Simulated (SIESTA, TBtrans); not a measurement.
# Green-function transport: 9 atomic layers of CdS(001), S-terminated, between Ag(100) leads (relaxed at zero bias, lead layers held), part 3 of 3

A study of how the conductance of 9 atomic layers of CdS(001), S-terminated, between Ag(100) leads (relaxed at zero bias, lead layers held) changes with the level of theory. The current runs along the third cell vector; the first and last atoms are layers of the leads.

SIESTA 5.4.2 and TBtrans 5.4.2; PBE, numerical atomic orbitals (DZP), PseudoDojo norm-conserving files converted to PSML; other levels are named step by step (the session's first sound run).

So far, conductance (G₀): step 5 (T(E) at 0 V, case PBE, DZP, periodic) 0.00304. Also open channels of the lead: step 5 1.84.

## (6) Self-consistent junction, 0 V, case basis SZP

This step: PBE, numerical atomic orbitals (SZP), PseudoDojo norm-conserving files converted to PSML; periodic run of the junction (SIESTA 5.4.2).

Changed here: basis SZP. A smaller basis is cheaper as a rule and a larger one more complete; the conductance shows what that is worth. The electrode was run again at this level first.

Input file DEV.fdf:

```
SystemLabel DEV
NumberOfAtoms 35
NumberOfSpecies 3
%block ChemicalSpeciesLabel
  1 47 Ag
  2 16 S
  3 48 Cd
%endblock ChemicalSpeciesLabel
LatticeConstant 1.0 Ang
%block LatticeVectors
  4.150000 0.000000 0.000000
  0.000000 4.150000 0.000000
  0.000000 0.000000 39.974272
%endblock LatticeVectors
AtomicCoordinatesFormat Ang
%block AtomicCoordinatesAndAtomicSpecies
  0.000000 0.000000 1.037500 1
  2.075000 2.075000 1.037500 1
  2.075000 0.000000 3.112500 1
  0.000000 2.075000 3.112500 1
  0.000000 0.000000 5.187500 1
  2.075000 2.075000 5.187500 1
  2.075000 0.000000 7.262500 1
  0.000000 2.075000 7.262500 1
  -0.000000 -0.000000 9.281590 1
  2.075000 2.075000 9.293218 1
  2.075000 0.000000 11.262325 1
  -0.000000 2.075000 11.463409 1
  -0.000000 -0.000000 13.064378 2
  2.075000 -0.000000 14.566973 3
  2.075000 2.075000 16.018409 2
  0.000000 2.075000 17.483380 3
  0.000000 0.000000 18.949408 2
  2.075000 0.000000 20.414520 3
  2.075000 2.075000 21.880567 2
  0.000000 2.075000 23.330271 3
  0.000000 -0.000000 24.835552 2
  2.075000 0.000000 26.434378 1
  -0.000000 2.075000 26.637580 1
  -0.000000 0.000000 28.628012 1
  2.075000 2.075000 28.610908 1
  2.075000 -0.000000 30.661334 1
  -0.000000 2.075000 30.659411 1
  0.000000 0.000000 32.711772 1
  2.075000 2.075000 32.711772 1
  2.075000 0.000000 34.786772 1
  0.000000 2.075000 34.786772 1
  0.000000 0.000000 36.861772 1
  2.075000 2.075000 36.861772 1
  2.075000 0.000000 38.936772 1
  0.000000 2.075000 38.936772 1
%endblock AtomicCoordinatesAndAtomicSpecies
XC.Functional GGA
XC.Authors PBE
PAO.BasisSize SZP
PAO.EnergyShift 0.01 Ry
PAO.SplitNorm 0.15
Mesh.Cutoff 300 Ry
ElectronicTemperature 300 K
Spin non-polarized
MaxSCFIterations 200
SCF.MustConverge true
SCF.DM.Tolerance 0.0001
SCF.H.Tolerance 0.001 eV
SCF.Mixer.Method Pulay
SCF.Mixer.Weight 0.05
SCF.Mixer.History 10
WriteMullikenPop 1
%block kgrid.MonkhorstPack
  6 0 0 0.0
  0 6 0 0.0
  0 0 2 0.0
%endblock kgrid.MonkhorstPack
%block TS.Elecs
  Left
  Right
%endblock TS.Elecs
%block TS.Elec.Left
  HS ELEC.TSHS
  DM-init bulk
  chemical-potential Left
  semi-inf-direction -A3
  electrode-position 1
  bulk true
  Eta 0.0001 eV
  Out-of-core true
  tbt.Out-of-core false
%endblock TS.Elec.Left
%block TS.Elec.Right
  HS ELEC.TSHS
  DM-init bulk
  chemical-potential Right
  semi-inf-direction +A3
  electrode-position end -1
  bulk true
  Eta 0.0001 eV
  Out-of-core true
  tbt.Out-of-core false
%endblock TS.Elec.Right
%block TS.ChemPots
  Left
  Right
%endblock TS.ChemPots
%block TS.ChemPot.Left
  mu V/2
  contour.eq
    begin
      C-Left
      T-Left
    end
%endblock TS.ChemPot.Left
%block TS.Contour.C-Left
  part circle
  from -130.0 eV + V/2 to -10 kT + V/2
  points 40
  method g-legendre
%endblock TS.Contour.C-Left
%block TS.Contour.T-Left
  part tail
  from prev to inf
  points 10
  method g-fermi
%endblock TS.Contour.T-Left
%block TS.ChemPot.Right
  mu -V/2
  contour.eq
    begin
      C-Right
      T-Right
    end
%endblock TS.ChemPot.Right
%block TS.Contour.C-Right
  part circle
  from -130.0 eV - V/2 to -10 kT - V/2
  points 40
  method g-legendre
%endblock TS.Contour.C-Right
%block TS.Contour.T-Right
  part tail
  from prev to inf
  points 10
  method g-fermi
%endblock TS.Contour.T-Right
TS.Elecs.Neglect.Principal true
TS.Contours.Eq.Pole 2.5 eV
%block TS.Contours.nEq
  neq
%endblock TS.Contours.nEq
%block TS.Contour.nEq.neq
  part line
  from -|V|/2 - 5 kT to |V|/2 + 5 kT
  delta 0.02 eV
  method mid-rule
%endblock TS.Contour.nEq.neq
Diag.ParallelOverK true
SaveElectrostaticPotential true
DM.UseSaveDM true
SolutionMethod diagon
TS.HS.Save true
```

Launch:

```sh
OMP_NUM_THREADS=1 mpirun -n 4 siesta DEV.fdf > szp.scf0.out
```

The log of the run:

```text
[...]
initatomlists: Number of atoms, orbitals, and projectors:     35   435   630
siesta: k-grid: Number of k-points = 46
Attempting to read DM from file... Failed...
InitMesh: MESH = 48 x 48 x 432 = 995328
[...]
iscf     Eharris(eV)        E_KS(eV)     FreeEng(eV)     dDmax    Ef(eV) dHmax(eV)
[...]
scf:   23  -130220.203630  -130220.203626  -130220.216939  0.000136 -2.431178  0.003605
   scf:   24  -130220.203629  -130220.203628  -130220.216940  0.000050 -2.431245  0.003006
   scf:   25  -130220.203630  -130220.203629  -130220.216941  0.000040 -2.431424  0.002174
   scf:   26  -130220.203630  -130220.203629  -130220.216941  0.000038 -2.431690  0.000944
[...]
SCF Convergence by DM+H criterion
max |DM_out - DM_in|         :     0.0000378755
max |H_out - H_in|      (eV) :     0.0009439572
SCF cycle converged after 26 iterations
siesta:         Total = -130220.203629
siesta:         Fermi =      -2.431690
Job completed
```

It took 2 min on 4 MPI ranks of Arm Neoverse V2, shared host; peak memory 1.2 GiB.

Numbers from this step:

* free energy: -130220.2169 eV
* Fermi energy: -2.432 eV
* orbitals: 435
* lead step: -0.02362 eV

Counted from each run's Fermi level, the end layer's on-site energies lie 0.024 eV from those of the bulk electrode, a small step on average.

## (7) T(E) at 0 V, case basis SZP

This step: PBE, numerical atomic orbitals (SZP), PseudoDojo norm-conserving files converted to PSML; Hamiltonian of the periodic cell between leads' self-energies (TBtrans 5.4.2).

Input file TBT.fdf:

```
TS.Voltage 0 eV
TBT.HS DEV.TSHS
%block TBT.k
  12 0 0 0.0
  0 12 0 0.0
  0 0 1 0.0
%endblock TBT.k
%block TBT.Contour.line
  from -1.02 eV to 1.02 eV
  delta 0.04 eV
  method mid-rule
%endblock TBT.Contour.line
TBT.T.Bulk true
TBT.DOS.Gf true
TBT.T.Eig 0
TBT.Elecs.Eta 0.0001 eV
%include DEV.fdf
```

Launch:

```sh
OMP_NUM_THREADS=1 mpirun -n 4 tbtrans TBT.fdf > szp.tbt0.out
```

The log of the run:

```text
[set-up: chosen lines alone; mixer, timer, moment and ruler lines and repeats of a warning are left out throughout]
                           *  WELCOME TO TBtrans  *
reinit: Reading from file TBT.fdf
reinit: System Label: DEV
tbt: Number of transport k-points = 74
tbt: Electronic temperature (reference)             =  300.0000 K
tbt: No applied bias
tbt:           >> Electrodes <<
tbt: >> Left
tbt:   Chemical shift                               =    0.000000 eV
tbt:   Electronic temperature                       =  300.000000 K
[...]
tbt:   Electronic temperature                       =  300.000000 K
tbt:   Electrode self-energy imaginary Eta          =  0.1000E-03 eV
ts:              >> TBtrans contour <<
 Left principal cell is perfect!
 Right principal cell is perfect!
Region (19): [A]-device
  [ 9 -- 27 ]
  [ 1 -- 8 ]
  [ 9 -- 14 ]
  [ 28 -- 35 ]
  [ 21 -- 27 ]
Region (4): [TRI] device region
tbt: [memory] sum of electrode and sparse: 6.977 MB
tbt: Estimated file size of DEV.TBT.nc: 6.314 MB
[...]
Currents (ensure entire Fermi function window):
Left -> Right, V [V] / I [A]:  0.00000     V /  0.00000     A
Left -> Right, V [V] / P [W]:  0.00000     V /  0.00000     W
```

Wall time 1.8 min (4 MPI ranks); peak memory 0.2 GiB.

This step gave:

```yaml
transmission_at_the_fermi_level: 0.001709
conductance: 0.001718 G₀
conductance_per_area: 7.73e11 S/m²
thermopower: -5.306 μV/K
```

One spin. The transmission by energy, zero at the Fermi level:

| energy (eV) | transmission |
| --- | --- |
| -1.000 | 0.00529 |
| -0.920 | 0.00383 |
| -0.800 | 0.00276 |
| -0.720 | 0.00239 |
| -0.600 | 0.00200 |
| -0.520 | 0.00183 |
| -0.440 | 0.00171 |
| -0.320 | 0.00161 |
| -0.240 | 0.00159 |
| -0.160 | 0.00159 |
| -0.040 | 0.00167 |
| 0.000 | 0.00171 |
| 0.040 | 0.00176 |
| 0.160 | 0.00200 |
| 0.240 | 0.00227 |
| 0.320 | 0.00264 |
| 0.440 | 0.00349 |
| 0.520 | 0.00436 |
| 0.600 | 0.00561 |
| 0.720 | 0.00870 |
| 0.800 | 0.0121 |
| 0.920 | 0.0203 |
| 1.000 | 0.0287 |

The conductance is 0.00172 G0, 0.57 times that of the case PBE, DZP, periodic. The thermopower is negative, since T(E) rises through the Fermi level. By hand: Mott's formula S = −(π²k²T/3e) d ln T/dE has the factor 7.33 µV/K × eV at 300 K; T(−0.05 eV) = 0.001657 and T(+0.05 eV) = 0.001780 give a slope of 0.714 per eV and S ≈ -5.23 µV/K, against -5.31 from the full integral. Per area that is a resistance of 1.29 Ω µm².

## (8) The ladder of levels

This step: transmission of one junction over levels of basis, functional and code, with cost (SIESTA post-processed).

The levels are set side by side. They share one geometry, unless a row names other leads, so they differ by the settings that each row names.

Times from shared hosts. Ladder, by row:

| level | program | T at E_F, sum over listed spins | conductance (G0) | r.m.s. of T(E) from the first row | core-minutes, all zero-bias steps |
| --- | --- | --- | --- | --- | --- |
| PBE, DZP, periodic | TBtrans | 0.003017 | 0.00304 | 0 | 43.86 |
| basis SZP | TBtrans | 0.001709 | 0.001718 | 0.01169 | 15.86 |

1e-10 stands for smaller values and for energies where a level's lead has no channel. Transmission against energy, zero at the Fermi level:

| energy (eV) | PBE, DZP, periodic | basis SZP |
| --- | --- | --- |
| -1.000 | 0.00660 | 0.00529 |
| -0.920 | 0.00550 | 0.00383 |
| -0.800 | 0.00382 | 0.00276 |
| -0.720 | 0.00331 | 0.00239 |
| -0.600 | 0.00282 | 0.00200 |
| -0.520 | 0.00262 | 0.00183 |
| -0.440 | 0.00250 | 0.00171 |
| -0.320 | 0.00244 | 0.00161 |
| -0.240 | 0.00247 | 0.00159 |
| -0.160 | 0.00257 | 0.00159 |
| -0.040 | 0.00287 | 0.00167 |
| 0.000 | 0.00302 | 0.00171 |
| 0.040 | 0.00319 | 0.00176 |
| 0.160 | 0.00397 | 0.00200 |
| 0.240 | 0.00483 | 0.00227 |
| 0.320 | 0.00604 | 0.00264 |
| 0.440 | 0.00898 | 0.00349 |
| 0.520 | 0.0121 | 0.00436 |
| 0.600 | 0.0166 | 0.00561 |
| 0.720 | 0.0269 | 0.00870 |
| 0.800 | 0.0365 | 0.0121 |
| 0.920 | 0.0517 | 0.0203 |
| 1.000 | 0.0615 | 0.0287 |

## (9) What came out

```yaml
conductance_pbe_dzp_periodic: 0.00304 G₀
conductance_basis_szp: 0.00172 G₀
largest_force_component_left_on_a_free_atom_in_the_relaxation_shown_at_its_settings: 0.0604 eV/Å
```

In words: The conductance is 0.00304 G0 by PBE, DZP, periodic and spans 0.00172 (basis SZP) to 0.00304 G0 (PBE, DZP, periodic) over the 2 levels of the ladder counted here; side tests aren't counted. So the choice matters moderately. In the case PBE, DZP, periodic the junction passes 0.17 % of what the lead's channels allow, which is tunnelling. Among rungs that give a conductance the cost spans 16 to 44 core-minutes on shared hosts, where costs within about 30 % count as alike and the number of cycles enters too; no other level comes within 10 % of the conductance by PBE, DZP, periodic. The transverse mesh and the energy step were not refined, so the conductance is not shown to be converged. The barrier is strained to the lead's lattice, with one termination and registry; semilocal functionals give it too small a gap. Of the session's 8 records, 1 is not shown: repeated electrode runs and relaxations, cycles of the same form as earlier ones, some side tests of settings, or summaries that rest on unsound runs.

[Logs are printed without paths, hosts, clocks, repeated set-up lines and the standing remarks that a program may print on its own settings, such as how far it seeks lower states.]

[Hosts, paths, dates, database ids (printed as entryN), source tags and the programs' standing remarks are cut or masked in the printed files.]

[The hand estimate by Mott's formula is printed only where it lies within 25 % of the full integral.]
